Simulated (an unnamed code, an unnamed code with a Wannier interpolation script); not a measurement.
Rows from a G0W0 calculation on GeS (puckered monolayer (GeS type)) (unnamed code; G0W0 on LDA, plane waves, PAW; 10×12×1 mesh, 669 empty bands, screening to 80 eV), in eV. Spin-orbit coupling is left out.

```tsv
row	k	band	start	Σx	Σc at the solution	Vxc
A	(0.400, 0.000, 0.000)	c1	-3.318	-9.416	-3.242	-13.264
B	(0.000, 0.417, 0.000)	c1	-3.493	-8.793	-3.365	-12.766
C	(0.400, 0.000, 0.000)	v1	-4.676	-16.184	0.409	-15.679
D	(0.000, 0.417, 0.000)	v1	-5.257	-15.882	0.757	-14.912
E	(0.400, 0.000, 0.000)	c2	-2.380	-7.605	-3.534	-11.734
F	(0.000, 0.417, 0.000)	c2	-2.794	-8.919	-3.573	-13.178
```

Work out each quasiparticle level and how far it moved.

The quasiparticle equation reads E = start + Σx + Σc(E) − Vxc.

```tsv
row	E (eV)	shift (eV)
A	-2.712	+0.606
B	-2.885	+0.608
C	-4.772	−0.096
D	-5.471	−0.214
E	-1.785	+0.595
F	-2.108	+0.686
```

The gap over the computed points goes from 1.18 eV to 1.89 eV.

Limits: not at the basis limit; no spin-orbit coupling.

Run time: 16 min on 1 × NVIDIA H100 80GB HBM3 (shared by up to 6 runs) with 3 threads of AMD EPYC 7R13 (Zen 3), shared host (unnamed code, G0W0, LDA, GeS, 4 atoms, k-mesh 10×12×1, cutoff 420 eV, 669 empty bands, screening cutoff 80 eV, contour deformation).

[Paths, hosts, dates, memory and timing lines, banners, echoed tables and standing remarks are left out of the program output.]

[Logs are printed without paths, hosts, clocks, repeated set-up lines and the standing remarks that a program may print on its own settings, such as how far it seeks lower states.]

[Runs of the session that timed out or met a known fault of the program may be left out.]

[Hosts, paths, dates, database ids (printed as entryN), source tags and the programs' standing remarks are cut or masked in the printed files.]
